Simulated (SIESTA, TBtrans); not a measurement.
# Transport through 1 layer of hexagonal BN between Cu(111) leads, 3.2 Å off each face, first of a series, part 2 of 2

How does the conductance change along a series of junctions, the first being 1 layer of hexagonal BN between Cu(111) leads, 3.2 Å off each face? The current runs along the third cell vector; the first and last atoms are layers of the leads.

SIESTA 5.4.2 and TBtrans 5.4.2; PBEsol, numerical atomic orbitals (DZP), PseudoDojo norm-conserving files converted to PSML; Green functions with half-infinite leads (the session's first sound run).

So far, transmission at the Fermi level: step 4 (T(E) at 0 V, 15 atoms, case layers 1) 0.0461; step 6 (16 atoms, case layers 2) 0.00245.

In doubt: a PseudoDojo file used here is known to give poor structures and forces (steps 4, 6, 8, 10, 11, 12), which bears on pressures, cells, forces and phonons.

### 10. T(E) at 0 V, 20 atoms, case layers 4

This step: PBEsol, numerical atomic orbitals (DZP), PseudoDojo norm-conserving files converted to PSML; Hamiltonian of the periodic cell between leads' self-energies (TBtrans 5.4.2).

The input, TBT.fdf:

```
TS.Voltage 0 eV
TBT.HS DEV.TSHS
%block TBT.k
  20 0 0 0.0
  0 20 0 0.0
  0 0 1 0.0
%endblock TBT.k
%block TBT.Contour.line
  from -1.02 eV to 1.02 eV
  delta 0.04 eV
  method mid-rule
%endblock TBT.Contour.line
TBT.T.Bulk true
TBT.DOS.Gf true
TBT.T.Eig 0
TBT.Elecs.Eta 0.0001 eV
%include DEV.fdf
```

Started as:

```bash
$ OMP_NUM_THREADS=1 mpirun -n 4 tbtrans TBT.fdf > s3.tbt0.out
```

It took 60 s on 4 MPI ranks of Arm Neoverse V2, shared host; peak memory 0.22 GiB.

One spin. Table of transmission by energy, zero at the Fermi level:

| energy (eV) | transmission |
| --- | --- |
| -1.000 | 4.7e-6 |
| -0.920 | 4.8e-6 |
| -0.800 | 5.0e-6 |
| -0.720 | 5.1e-6 |
| -0.600 | 5.2e-6 |
| -0.520 | 5.3e-6 |
| -0.440 | 5.6e-6 |
| -0.320 | 6.1e-6 |
| -0.240 | 6.5e-6 |
| -0.160 | 6.8e-6 |
| -0.040 | 6.6e-6 |
| 0.000 | 6.8e-6 |
| 0.040 | 6.9e-6 |
| 0.160 | 6.8e-6 |
| 0.240 | 7.4e-6 |
| 0.320 | 8.3e-6 |
| 0.440 | 9.7e-6 |
| 0.520 | 1.0e-5 |
| 0.600 | 9.5e-6 |
| 0.720 | 8.3e-6 |
| 0.800 | 9.3e-6 |
| 0.840 | 9.7e-6 |
| 0.920 | 7.9e-6 |
| 1.000 | 9.0e-6 |

The conductance is 6.8e-6 G0, 1.5e-4 times that of the case layers 1. Per area that is a resistance of 109 Ω µm².

### 11. The junction at zero bias, 23 atoms, case layers 5

This step: PBEsol, numerical atomic orbitals (DZP), PseudoDojo norm-conserving files converted to PSML; periodic run of the junction (SIESTA 5.4.2).

System of this step: 5 layers of hexagonal BN between Cu(111) leads, 3.2 Å off each face. The cell holds 23 atoms: 13 Cu, 5 B and 5 N. Cell: a = 2.574 Å, b = 2.574 Å, c = 44.939 Å, α = 90.0°, β = 90.0°, γ = 60.0°. Regions: left electrode layer, 3 atoms (3 Cu); scattering region, 17 atoms (7 Cu, 5 B and 5 N); right electrode layer, 3 atoms (3 Cu). The structure's axis is c.

Changed here: layers 5.

The input, DEV.fdf:

```
SystemLabel DEV
NumberOfAtoms 23
NumberOfSpecies 3
%block ChemicalSpeciesLabel
  1 29 Cu
  2 5 B
  3 7 N
%endblock ChemicalSpeciesLabel
LatticeConstant 1.0 Ang
%block LatticeVectors
  2.573869 0.000000 0.000000
  1.286934 2.229036 0.000000
  0.000000 0.000000 44.938660
%endblock LatticeVectors
AtomicCoordinatesFormat Ang
%block AtomicCoordinatesAndAtomicSpecies
  0.000000 0.000000 1.050777 1
  1.286934 0.743012 3.152332 1
  2.573869 1.486024 5.253887 1
  0.000000 0.000000 7.355442 1
  1.286934 0.743012 9.456997 1
  2.573869 1.486024 11.558552 1
  2.573869 1.486024 14.758552 2
  0.000000 0.000000 14.758552 3
  0.000000 0.000000 18.088552 2
  2.573869 1.486024 18.088552 3
  2.573869 1.486024 21.418552 2
  0.000000 0.000000 21.418552 3
  0.000000 0.000000 24.748552 2
  2.573869 1.486024 24.748552 3
  2.573869 1.486024 28.078552 2
  0.000000 0.000000 28.078552 3
  2.573869 1.486024 31.278552 1
  0.000000 0.000000 33.380107 1
  1.286934 0.743012 35.481662 1
  2.573869 1.486024 37.583217 1
  0.000000 0.000000 39.684772 1
  1.286934 0.743012 41.786327 1
  2.573869 1.486024 43.887882 1
%endblock AtomicCoordinatesAndAtomicSpecies
XC.Functional GGA
XC.Authors PBEsol
PAO.BasisSize DZP
PAO.EnergyShift 0.01 Ry
PAO.SplitNorm 0.15
Mesh.Cutoff 300 Ry
ElectronicTemperature 300 K
Spin non-polarized
MaxSCFIterations 200
SCF.MustConverge true
SCF.DM.Tolerance 0.0001
SCF.H.Tolerance 0.001 eV
SCF.Mixer.Method Pulay
SCF.Mixer.Weight 0.05
SCF.Mixer.History 10
WriteMullikenPop 1
%block kgrid.MonkhorstPack
  10 0 0 0.0
  0 10 0 0.0
  0 0 2 0.0
%endblock kgrid.MonkhorstPack
%block TS.Elecs
  Left
  Right
%endblock TS.Elecs
%block TS.Elec.Left
  HS ELEC.TSHS
  DM-init bulk
  chemical-potential Left
  semi-inf-direction -A3
  electrode-position 1
  bulk true
  Eta 0.0001 eV
  Out-of-core true
  tbt.Out-of-core false
%endblock TS.Elec.Left
%block TS.Elec.Right
  HS ELEC.TSHS
  DM-init bulk
  chemical-potential Right
  semi-inf-direction +A3
  electrode-position end -1
  bulk true
  Eta 0.0001 eV
  Out-of-core true
  tbt.Out-of-core false
%endblock TS.Elec.Right
%block TS.ChemPots
  Left
  Right
%endblock TS.ChemPots
%block TS.ChemPot.Left
  mu V/2
  contour.eq
    begin
      C-Left
      T-Left
    end
%endblock TS.ChemPot.Left
%block TS.Contour.C-Left
  part circle
  from -130.0 eV + V/2 to -10 kT + V/2
  points 40
  method g-legendre
%endblock TS.Contour.C-Left
%block TS.Contour.T-Left
  part tail
  from prev to inf
  points 10
  method g-fermi
%endblock TS.Contour.T-Left
%block TS.ChemPot.Right
  mu -V/2
  contour.eq
    begin
      C-Right
      T-Right
    end
%endblock TS.ChemPot.Right
%block TS.Contour.C-Right
  part circle
  from -130.0 eV - V/2 to -10 kT - V/2
  points 40
  method g-legendre
%endblock TS.Contour.C-Right
%block TS.Contour.T-Right
  part tail
  from prev to inf
  points 10
  method g-fermi
%endblock TS.Contour.T-Right
TS.Elecs.Neglect.Principal true
TS.Contours.Eq.Pole 2.5 eV
%block TS.Contours.nEq
  neq
%endblock TS.Contours.nEq
%block TS.Contour.nEq.neq
  part line
  from -|V|/2 - 5 kT to |V|/2 + 5 kT
  delta 0.02 eV
  method mid-rule
%endblock TS.Contour.nEq.neq
Diag.ParallelOverK true
SaveElectrostaticPotential true
DM.UseSaveDM true
SolutionMethod diagon
TS.HS.Save true
```

Started as:

```bash
$ OMP_NUM_THREADS=1 mpirun -n 4 siesta DEV.fdf > s4.scf0.out
```

Elapsed: 4 min, on 4 MPI ranks; peak memory 1 GiB.

Counted from each run's Fermi level, the end layer's on-site energies lie 0.0078 eV from those of the bulk electrode, a small step on average.

### 12. T(E) at 0 V, 23 atoms, case layers 5

This step: PBEsol, numerical atomic orbitals (DZP), PseudoDojo norm-conserving files converted to PSML; Hamiltonian of the periodic cell between leads' self-energies (TBtrans 5.4.2).

TBT.fdf is that of step 10.

Started as:

```bash
$ OMP_NUM_THREADS=1 mpirun -n 4 tbtrans TBT.fdf > s4.tbt0.out
```

Wall time 63 s (4 MPI ranks); peak memory 0.24 GiB.

One spin. Table of transmission by energy, zero at the Fermi level:

| energy (eV) | transmission |
| --- | --- |
| -1.000 | 2.2e-7 |
| -0.960 | 2.3e-7 |
| -0.880 | 2.3e-7 |
| -0.840 | 2.4e-7 |
| -0.800 | 2.4e-7 |
| -0.720 | 2.5e-7 |
| -0.680 | 2.6e-7 |
| -0.640 | 2.6e-7 |
| -0.560 | 2.7e-7 |
| -0.520 | 2.8e-7 |
| -0.440 | 3.0e-7 |
| -0.400 | 3.1e-7 |
| -0.360 | 3.3e-7 |
| -0.280 | 3.6e-7 |
| -0.240 | 3.7e-7 |
| -0.200 | 5.2e-7 |
| -0.120 | 4.0e-7 |
| -0.080 | 3.9e-7 |
| -0.040 | 4.0e-7 |
| 0.000 | 4.2e-7 |
| 0.040 | 4.3e-7 |
| 0.080 | 4.3e-7 |
| 0.120 | 4.0e-7 |
| 0.160 | 1.5e-6 |
| 0.200 | 4.3e-7 |
| 0.240 | 4.6e-7 |
| 0.280 | 5.0e-7 |
| 0.320 | 1.9e-6 |
| 0.360 | 5.7e-7 |
| 0.400 | 6.2e-7 |
| 0.440 | 6.7e-7 |
| 0.520 | 7.6e-7 |
| 0.560 | 7.7e-7 |
| 0.640 | 4.5e-7 |
| 0.680 | 4.9e-7 |
| 0.720 | 5.3e-7 |
| 0.760 | 7.1e-7 |
| 0.800 | 6.3e-7 |
| 0.840 | 6.7e-7 |
| 0.880 | 6.7e-7 |
| 0.960 | 5.0e-7 |
| 1.000 | 5.5e-7 |

The conductance is 4.2e-7 G0, 9.0e-6 times that of the case layers 1. Per area that is a resistance of 1780 Ω µm².

### 13. Comparing the runs

Results by setting:

| case | conductance (G₀) |
| --- | --- |
| layers 1 | 0.04605 |
| layers 2 | 0.002444 |
| layers 3 | 1.35e-4 |
| layers 4 | 6.79e-6 |
| layers 5 | 4.16e-7 |

The runs together. The transmission by energy, zero at the Fermi level:

| energy (eV) | layers 1 | layers 2 | layers 3 | layers 4 | layers 5 |
| --- | --- | --- | --- | --- | --- |
| -1.000 | 0.0391 | 0.00206 | 1.0e-4 | 4.7e-6 | 2.2e-7 |
| -0.840 | 0.0402 | 0.00211 | 1.1e-4 | 4.9e-6 | 2.4e-7 |
| -0.720 | 0.0416 | 0.00218 | 1.1e-4 | 5.1e-6 | 2.5e-7 |
| -0.560 | 0.0408 | 0.00215 | 1.1e-4 | 5.2e-6 | 2.7e-7 |
| -0.440 | 0.0425 | 0.00224 | 1.2e-4 | 5.6e-6 | 3.0e-7 |
| -0.280 | 0.0451 | 0.00239 | 1.3e-4 | 6.3e-6 | 3.6e-7 |
| -0.160 | 0.0469 | 0.00247 | 1.4e-4 | 6.8e-6 | 4.0e-7 |
| -0.120 | 0.0470 | 0.00246 | 1.4e-4 | 6.8e-6 | 4.0e-7 |
| 0.000 | 0.0461 | 0.00245 | 1.4e-4 | 6.8e-6 | 4.2e-7 |
| 0.160 | 0.0442 | 0.00240 | 1.3e-4 | 6.8e-6 | 1.5e-6 |
| 0.280 | 0.0472 | 0.00262 | 1.5e-4 | 7.8e-6 | 5.0e-7 |
| 0.440 | 0.0522 | 0.00298 | 1.9e-4 | 9.7e-6 | 6.7e-7 |
| 0.560 | 0.0564 | 0.00312 | 2.0e-4 | 1.0e-5 | 7.7e-7 |
| 0.720 | 0.0464 | 0.00269 | 1.6e-4 | 8.3e-6 | 5.3e-7 |
| 0.840 | 0.0508 | 0.00300 | 1.9e-4 | 9.7e-6 | 6.7e-7 |
| 0.880 | 0.0523 | 0.00300 | 1.9e-4 | 9.7e-6 | 6.7e-7 |
| 1.000 | 0.0471 | 0.00292 | 1.8e-4 | 9.0e-6 | 5.5e-7 |

### 14. The series

This step: conductance over a series of junctions (SIESTA post-processed).

The members are gathered to read the trend.

Conductance against layers:

| layers | conductance (G0 = 2e²/h, a cell) |
| --- | --- |
| 1.00 | 0.0460 |
| 2.00 | 0.00244 |
| 3.00 | 1.4e-4 |
| 4.00 | 6.8e-6 |
| 5.00 | 4.2e-7 |

### 15. Outcome

```yaml
conductance_layers_1: 0.0460 G₀
conductance_layers_5: 4.2e-7 G₀
```

**Reading.** The conductance goes from 0.0460 to 4.2e-7 G0 as the number of layers goes from 1 to 5, falling at every step. Past the first member it decays as exp(−βx) with β = 2.90 per layer. By hand from the second and last members: ln(0.00244 / 4.2e-7) / (5 − 2) = 2.89. In the case layers 1 the junction passes 5.7 % of what the lead's channels allow. The geometry stands as built, unrelaxed. The transverse mesh and the energy step were not refined, so the conductance is not shown to be converged. The spacings between layers are typed values. Of the session's 19 records, 7 are not shown: repeated electrode runs and relaxations, cycles of the same form as earlier ones, some side tests of settings, or summaries that rest on unsound runs.

[Logs are printed without paths, hosts, clocks, repeated set-up lines and the standing remarks that a program may print on its own settings, such as how far it seeks lower states.]

[Hosts, paths, dates, database ids (printed as entryN), source tags and the programs' standing remarks are cut or masked in the printed files.]
